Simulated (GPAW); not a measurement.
## PtSe2 (1T monolayer): G0W0 on several meshes in GPAW

Aim: the GW shift of PtSe2 (1T monolayer) against the k mesh.

Method: LDA and many-body steps on it, plane waves, in GPAW 26.7.0.

### Step 1. The starting structure

The cell holds 3 atoms: 1 Pt and 2 Se. Cell: a = 3.669 Å, b = 3.669 Å, c = 14.100 Å, α = 90.0°, β = 90.0°, γ = 120.0°. Vacuum lies along c.

As a file:

```
Pt Se
1.0
     3.66861    0.00000    0.00000
    -1.83431    3.17711    0.00000
     0.00000    0.00000   14.10000
Pt Se
1 2
Direct
  0.00000 0.00000 0.50000
  0.33333 0.66667 0.59161
  0.66667 0.33333 0.40839
```

The structure was relaxed with LDA. The runs that relaxed it are not among those shown. Spin-orbit coupling is left out unless a step names it.

### Step 2. Empty states on the mesh, 9×9×1 mesh, 383 bands

This step: GPAW 26.7.0; DFT, LDA, plane waves, PAW.

The sums over transitions need many empty states on a uniform mesh; this step solves for them.

The input, run.py:

```python
import json
import numpy as np
from gpaw.mpi import world
from gpaw import GPAW

calc = GPAW('gs.gpw').fixed_density(kpts={'size': (9, 9, 1), 'gamma': True},
    parallel={'domain': 1, 'band': 1},
    txt='nscf.txt')
calc.diagonalize_full_hamiltonian(nbands=383)
calc.write('full.gpw', mode='all')
res = {}
kpts = calc.get_ibz_k_points()
res['kpts'] = kpts
res['eigenvalues'] = [calc.get_eigenvalues(kpt=k) for k in range(len(kpts))]
res['n_electrons'] = calc.get_number_of_electrons()

if world.rank == 0:
    with open('result.json', 'w') as f:
        json.dump(res, f, default=lambda x: x.tolist())
```

On the command line:

```
$ mpirun -n 12 gpaw python run.py
```

Numbers of over 12 decimals in the logs are rounded to 6 here.

The log of the run:

```text
Diagonalizing LCAO Hamiltonian
Converting LCAO to pw mode
convergence criteria:
- Maximum integral of absolute [eigenst]ate change: 4e-08 eV^2 / valence electron
maximum number of iterations: 100

SCF iterations
|iter     |     time |      energy | eigst |  dens |
|iter:   1|  |             | +0.64 |       |
|iter:   2|  |             | -0.47 |       |
|iter:   3|  |             | -1.67 |       |
[...]
|iter:  10|  |             | -6.92 |       |
|iter:  11|  |             | -7.39 |       |
|iter:  12|  |             | -7.71c|       |
SCF steps: 12
  __  _  _
 | _ |_)|_||  |
 |__||  | ||/\| - 26.7.0

Input parameters:
  mode=PW(ecut=450.000000),
  convergence={'density': 1e-06, 'bands': -3},
  gpts=array([18, 18, 70]),
  kpts=MonkhorstPack(size=(9, 9, 1), gamma=True),
  maxiter=100,
  nbands=21,
  occupations=Occupations(name='fermi-dirac', width=0.001, fixmagmom=False),
  parallel={'domain': 1, 'band': 1},
  xc=XC(name='LDA')
Matrix size: 3553x3553
# Writing to full.gpw (mode='all')
  [... matrices ...]

timing:  # [seconds]
  Total: 51.649  # ━━━━━━━━━━━━━━━━━━━━━━━━━━━━━━━━━━━━━━━━━━━━━━━━━━━━━━━━━━
```

It took 56 s on 12 MPI ranks of Arm Neoverse V2, shared host; peak memory 12 GiB.

Numbers from this step:

```yaml
gap: 1.346 eV
k_of_the_valence_top: 0, 0, 0
k_of_the_conduction_bottom: 0.2222, 0, 0
least_direct_gap: 1.547 eV
k_points_computed: 12
lowest_point_of_the_top_converged_band_above_the_valence_top: 97.5125 eV
```

On this mesh the gap is 1.346 eV.

### Step 3. 9×9×1

G0W0 replaces the xc potential by the self-energy, built once from these orbitals. Only a window of levels is corrected, while the sums run over the empty bands that the input names.

This step: G0W0 on LDA, plane waves, PAW.

The input, run.py:

```python
import json
import numpy as np
from gpaw.mpi import world
from gpaw.response.g0w0 import G0W0

gw = G0W0('full.gpw',
    filename='gw',
    kpts=[0, 3],
    bands=(12, 16),
    ecut=60,
    nbands=173,
    truncation='2D',
    integrate_gamma='sphere',
    q0_correction=True,
    frequencies={'type': 'nonlinear', 'domega0': 0.15, 'omega2': 15.0},
    eta=0.1,
    nblocksmax=True)
gw.calculate()
res = {mode: {k: v for k, v in r.items() if k != 'sigma_eskwn'}
       for mode, r in gw.all_results.items()}

if world.rank == 0:
    with open('result.json', 'w') as f:
        json.dump(res, f, default=lambda x: x.tolist())
```

On the command line:

```
$ mpirun -n 16 gpaw python run.py
```

The log of the run:

```text
Using integrator: PointIntegrator
NonLinearFrequencyDescriptor(from 0.000 to 110.916 eV, 183 points)
Nonperiodic BCs:  [False False  True]
Using integrator: PointIntegrator
NonLinearFrequencyDescriptor(from 0.000 to 110.916 eV, 183 points)
Nonperiodic BCs:  [False False  True]
Applying analytical 2D correction to W:
    Evaluating Gamma point contribution to W on a 17x17x1 grid
  ___  _ _ _
 |   || | | |
 | | || | | |
 |__ ||_____|
 |___|

BZ k-points: Symmetries present (total): 12

  [... matrices ...]
81 k-points: 9 x 9 x 1 Monkhorst-Pack grid
12 k-points in the irreducible part of the Brillouin zone
       k-points in crystal coordinates                weights
   0:     0.00000000    0.00000000    0.00000000          1/81
   1:     0.11111111    0.00000000    0.00000000          6/81
   2:     0.22222222   -0.11111111    0.00000000          6/81
   3:     0.22222222    0.00000000    0.00000000          6/81
   4:     0.33333333   -0.11111111    0.00000000         12/81
   5:     0.33333333    0.00000000    0.00000000          6/81
   6:     0.33333333    0.33333333    0.00000000          2/81
   7:     0.44444444   -0.22222222    0.00000000          6/81
   8:     0.44444444   -0.11111111    0.00000000         12/81
   9:     0.44444444    0.00000000    0.00000000          6/81
          ...
  11:     0.44444444    0.44444444    0.00000000          6/81

Distributing spins, k-points and bands (1 x 2 x 4) over 2 processes
Number of blocks: 8

Quasi particle states:
k-points (IBZ indices): [0, 3]
Band range: (12, 16)
  [... matrices ...]
Computational parameters:
Plane wave cut-off: 60 eV
Number of bands: 173
Coulomb cutoff: 2D
Broadening: 0.1 eV

fxc modes: GW
Kernel: RPA
Using full-frequency real axis integration
Summing all q:

Calculating screened Coulomb potential
2D Coulomb truncation
NonLinearFrequencyDescriptor(from 0.000 to 110.916 eV, 183 points)
Removing empty qpoint cache files...

Calculating chi0 body with:
    Ground state adapter containing:
    Number of spins: 1
    Number of kpoints: 81
    Number of irreducible kpoints: 12
    Number of completely occupied states: 14
    Number of partially occupied states: 14
    Occupied states memory: 4.844970703125 M / cpu

    Linear response parametrization:
    q_c: [0.0, 0.0, 0.0]
    Number of frequency points: 183
    Planewave cutoff: 60.0
    Number of bands: 173
    Number of planewaves: 167
    Broadening (eta): 0.1
    comm.size: 16
    kncomm.size: 2
    blockcomm.size: 8

    Memory estimate of potentially large arrays:
        chi0_wGG: 9.734510 M / cpu
Integrating chi0 body.

Symmetries of q_c:
    Direct symmetries (Uq -> q): 12
    Indirect symmetries (TUq -> q): 0
In total 12 allowed symmetries.

  [... matrices ...]
12 groups of equivalent kpoints. 85.185185% reduction.

Integral kind: spectral function
Integrating chi0 head and wings.

Symmetries of q_c:
    Direct symmetries (Uq -> q): 12
    Indirect symmetries (TUq -> q): 0
In total 12 allowed symmetries.

  [... matrices ...]
12 groups of equivalent kpoints. 85.185185% reduction.

Integral kind: spectral function wings

Calculating chi0 body with:
    Ground state adapter containing:
    Number of spins: 1
    Number of kpoints: 81
    Number of irreducible kpoints: 12
    Number of completely occupied states: 14
    Number of partially occupied states: 14
    Occupied states memory: 4.844970703125 M / cpu

[... the further q-points ...]

Results:
f:      Occupation numbers
eps:     KS-eigenvalues [eV]
vxc:     KS vxc [eV]
exx:     Exact exchange [eV]
sigma:   Self-energies [eV]
dsigma:  Self-energy derivatives
Z:       Renormalization factors
qp:      QP-energies [eV]

k-point 0 (0): (0.000, 0.000, 0.000)                GW
band       f     eps     vxc     exx   sigma  dsigma       Z      qp
                                                                   GW
  12   1.000  -1.120 -16.604 -17.829   1.262  -0.379   0.725  -1.093
  13   1.000  -1.120 -16.604 -17.829   1.262  -0.379   0.725  -1.093
  14   0.000   2.007 -21.117 -17.192  -2.252  -0.349   0.741   3.247
  15   0.000   2.007 -21.117 -17.192  -2.252  -0.349   0.741   3.247

k-point 1 (3): (0.222, 0.000, 0.000)                GW
band       f     eps     vxc     exx   sigma  dsigma       Z      qp
                                                                   GW
  12   1.000  -1.368 -18.577 -20.484   1.976  -0.387   0.721  -1.319
  13   1.000  -1.321 -15.549 -17.150   1.490  -0.407   0.711  -1.399
  14   0.000   0.226 -19.307 -16.065  -1.807  -0.363   0.734   1.279
  15   0.000   1.563 -20.264 -16.282  -2.385  -0.345   0.743   2.750
```

Wall time 87 s (16 MPI ranks); peak memory 5.8 GiB.

Numbers from this step:

- G0W0 gap on the points computed: 2.373 eV
- least direct G0W0 gap on the computed points: 2.598 eV
- Z at the valence top: 0.7249
- Z at the conduction bottom: 0.7338
- starting gap on the mesh: 1.346 eV
- k of the valence top: 0, 0, 0
- k of the conduction bottom: 0.2222, 0, 0

The gap on the mesh goes from 1.35 eV to 2.37 eV, a correction of +1.03 eV.

### Step 4. Empty states on the mesh, 6×6×1 mesh, 183 bands

This step: DFT, LDA, plane waves, PAW.

The input, run.py:

```python
import json
import numpy as np
from gpaw.mpi import world
from gpaw import GPAW

calc = GPAW('gs.gpw').fixed_density(kpts={'size': (6, 6, 1), 'gamma': True},
    nbands=213,
    convergence={'bands': 183},
    txt='nscf.txt')
calc.write('full.gpw', mode='all')
res = {}
kpts = calc.get_ibz_k_points()
res['kpts'] = kpts
res['eigenvalues'] = [calc.get_eigenvalues(kpt=k) for k in range(len(kpts))]
res['n_electrons'] = calc.get_number_of_electrons()

if world.rank == 0:
    with open('result.json', 'w') as f:
        json.dump(res, f, default=lambda x: x.tolist())
```

On the command line:

```
$ mpirun -n 16 gpaw python run.py
```

The log of the run:

```text
Diagonalizing LCAO Hamiltonian
Converting LCAO to pw mode
convergence criteria:
- Maximum integral of absolute [eigenst]ate change: 4e-08 eV^2 / valence electron
maximum number of iterations: 100

SCF iterations
|iter     |     time |      energy | eigst |  dens |
|iter:   1|  |             | +4.24 |       |
|iter:   2|  |             | +3.03 |       |
|iter:   3|  |             | +1.90 |       |
[...]
|iter:  13|  |             | -6.60 |       |
|iter:  14|  |             | -7.13 |       |
|iter:  15|  |             | -7.46c|       |
SCF steps: 15
  __  _  _
 | _ |_)|_||  |
 |__||  | ||/\| - 26.7.0

Input parameters:
  mode=PW(ecut=450.000000),
  convergence={'bands': 183},
  gpts=array([18, 18, 70]),
  kpts=MonkhorstPack(size=(6, 6, 1), gamma=True),
  maxiter=100,
  nbands=213,
  occupations=Occupations(name='fermi-dirac', width=0.001, fixmagmom=False),
  parallel={},
  xc=XC(name='LDA')
# Writing to full.gpw (mode='all')
  [... matrices ...]

timing:  # [seconds]
  Total: 0.089  # ━━━━━━━━━━━━━━━━━━━━━━━━━━━━━━━━━━━━━━━━━━━━━━━━━━━━━━━━━━━
```

The job ended after 18 s (16 MPI ranks; peak memory 2.6 GiB).

This step gave:

* gap: 1.657 eV
* k of the valence top: 0, 0, 0
* k of the conduction bottom: 0.1667, 0, 0
* least direct gap: 1.731 eV
* k points computed: 7
* lowest point of the top converged band, above the valence top: 58.2116 eV

On this mesh the gap is 1.657 eV.

### Step 5. 6×6×1

This step: G0W0 on LDA, plane waves, PAW.

The input, run.py:

```python
import json
import numpy as np
from gpaw.mpi import world
from gpaw.response.g0w0 import G0W0

gw = G0W0('full.gpw',
    filename='gw',
    kpts=[0, 1],
    bands=(12, 16),
    ecut=60,
    nbands=173,
    truncation='2D',
    integrate_gamma='sphere',
    q0_correction=True,
    frequencies={'type': 'nonlinear', 'domega0': 0.15, 'omega2': 15.0},
    eta=0.1,
    nblocksmax=True)
gw.calculate()
res = {mode: {k: v for k, v in r.items() if k != 'sigma_eskwn'}
       for mode, r in gw.all_results.items()}

if world.rank == 0:
    with open('result.json', 'w') as f:
        json.dump(res, f, default=lambda x: x.tolist())
```

On the command line:

```
$ mpirun -n 16 gpaw python run.py
```

The log of the run:

```text
Using integrator: PointIntegrator
NonLinearFrequencyDescriptor(from 0.000 to 110.916 eV, 183 points)
Nonperiodic BCs:  [False False  True]
Using integrator: PointIntegrator
NonLinearFrequencyDescriptor(from 0.000 to 110.916 eV, 183 points)
Nonperiodic BCs:  [False False  True]
Applying analytical 2D correction to W:
    Evaluating Gamma point contribution to W on a 25x25x1 grid
  ___  _ _ _
 |   || | | |
 | | || | | |
 |__ ||_____|
 |___|

BZ k-points: Symmetries present (total): 12

  [... matrices ...]
36 k-points: 6 x 6 x 1 Monkhorst-Pack grid + [1/12,1/12,0.000000]
7 k-points in the irreducible part of the Brillouin zone
       k-points in crystal coordinates                weights
   0:     0.00000000    0.00000000    0.00000000          1/36
   1:     0.16666667    0.00000000    0.00000000          6/36
   2:     0.33333333   -0.16666667    0.00000000          6/36
   3:     0.33333333    0.00000000    0.00000000          6/36
   4:     0.33333333    0.33333333    0.00000000          2/36
   5:     0.50000000    0.33333333    0.00000000         12/36
   6:     0.50000000    0.50000000    0.00000000          3/36

Distributing spins, k-points and bands (1 x 2 x 4) over 2 processes
Number of blocks: 8

Quasi particle states:
k-points (IBZ indices): [0, 1]
Band range: (12, 16)
  [... matrices ...]
Computational parameters:
Plane wave cut-off: 60 eV
Number of bands: 173
Coulomb cutoff: 2D
Broadening: 0.1 eV

fxc modes: GW
Kernel: RPA
Using full-frequency real axis integration
Summing all q:

Calculating screened Coulomb potential
2D Coulomb truncation
NonLinearFrequencyDescriptor(from 0.000 to 110.916 eV, 183 points)
Removing empty qpoint cache files...

Calculating chi0 body with:
    Ground state adapter containing:
    Number of spins: 1
    Number of kpoints: 36
[...]
q_c: [1.3877787807814457e-17, 1.3877787807814457e-17, 0.0]
    Number of frequency points: 183
    Planewave cutoff: 60.0
    Number of bands: 173
    Number of planewaves: 167
    Broadening (eta): 0.1
    comm.size: 16
    kncomm.size: 2
    blockcomm.size: 8

    Memory estimate of potentially large arrays:
        chi0_wGG: 9.734510 M / cpu
Integrating chi0 body.

Symmetries of q_c:
    Direct symmetries (Uq -> q): 12
    Indirect symmetries (TUq -> q): 0
In total 12 allowed symmetries.

  [... matrices ...]
7 groups of equivalent kpoints. 80.555556% reduction.

Integral kind: spectral function
Integrating chi0 head and wings.

Symmetries of q_c:
    Direct symmetries (Uq -> q): 12
    Indirect symmetries (TUq -> q): 0
In total 12 allowed symmetries.

  [... matrices ...]
7 groups of equivalent kpoints. 80.555556% reduction.

Integral kind: spectral function wings

Calculating chi0 body with:
    Ground state adapter containing:
    Number of spins: 1
    Number of kpoints: 36
    Number of irreducible kpoints: 7
    Number of completely occupied states: 14
    Number of partially occupied states: 14
[... the further q-points ...]

Results:
f:      Occupation numbers
eps:     KS-eigenvalues [eV]
vxc:     KS vxc [eV]
exx:     Exact exchange [eV]
sigma:   Self-energies [eV]
dsigma:  Self-energy derivatives
Z:       Renormalization factors
qp:      QP-energies [eV]

k-point 0 (0): (0.000, 0.000, 0.000)                GW
band       f     eps     vxc     exx   sigma  dsigma       Z      qp
                                                                   GW
  12   1.000  -1.120 -16.604 -17.839   1.223  -0.369   0.730  -1.129
  13   1.000  -1.120 -16.604 -17.839   1.223  -0.369   0.730  -1.129
  14   0.000   2.007 -21.117 -17.163  -2.239  -0.372   0.729   3.257
[...]
k-point 1 (1): (0.167, 0.000, 0.000)                GW
band       f     eps     vxc     exx   sigma  dsigma       Z      qp
                                                                   GW
[...]
14   0.000   0.537 -19.482 -16.165  -1.832  -0.385   0.722   1.610
  15   0.000   1.649 -20.410 -16.453  -2.304  -0.368   0.731   2.857
```

The job ended after 30 s (16 MPI ranks; peak memory 5.3 GiB).

This step gave:

* G0W0 gap on the points computed: 2.739 eV
* least direct G0W0 gap on the computed points: 2.789 eV
* Z at the valence top: 0.7305
* Z at the conduction bottom: 0.7219
* starting gap on the mesh: 1.657 eV
* k of the valence top: 0, 0, 0
* k of the conduction bottom: 0.1667, 0, 0

Against G0W0 in GPAW (9×9×1 mesh, 173 bands, screening to 60 eV, full frequency, Hilbert transform), the gap moves by +0.366 eV.

### Step 6. Side by side

Times are wall times on 16 MPI ranks of Arm Neoverse V2, shared host, good to a factor of about two.

| run | mesh | bands | screening cutoff (eV) | DFT gap (eV) | gap on the mesh (eV) | direct (eV) | time |
| --- | --- | --- | --- | --- | --- | --- | --- |
| 9×9×1 | 9×9×1 | 173 | 60 | 1.346 | 2.373 | 2.598 | 87 s |
| 6×6×1 | 6×6×1 | 173 | 60 | 1.657 | 2.739 | 2.789 | 30 s |

### Step 7. Results

| Quantity | Value |
| --- | --- |
| 9×9×1 | 2.373 eV |
| 6×6×1 | 2.739 eV |
| known limits | not at the basis limit; no spin polarisation; d states lean on the start; no spin-orbit coupling |

In words: 6×6×1: +0.366 eV against 9×9×1, +0.311 eV of it in the start. Bands and cutoff are finite, so the gap is not at the basis limit. The miss can reach some tenths of an eV and take either sign; the mesh is an error of its own. These stock PAW sets were not made for GW; the filled d or f shell of Se lies in the frozen core, which bears on start and correction. In the G0W0 runs levels were corrected at 2 k points alone, so a gap called «on the mesh» is the least over those, and an edge elsewhere would be missed. The runs have no spin polarisation. For a closed low-spin shell that is the natural state; where a d or f shell is open it is a constraint, and the gap is then not the crystal's own. With d states at the gap, one-shot GW leans hard on its start. The many-body steps are scalar-relativistic: spin-orbit coupling is not in them.

[Paths, hosts, dates, memory and timing lines, banners, echoed tables and standing remarks are left out of the program output.]

[Logs are printed without paths, hosts, clocks, repeated set-up lines and the standing remarks that a program may print on its own settings, such as how far it seeks lower states.]

[Runs of the session that timed out or met a known fault of the program may be left out.]

[Hosts, paths, dates, database ids (printed as entryN), source tags and the programs' standing remarks are cut or masked in the printed files.]
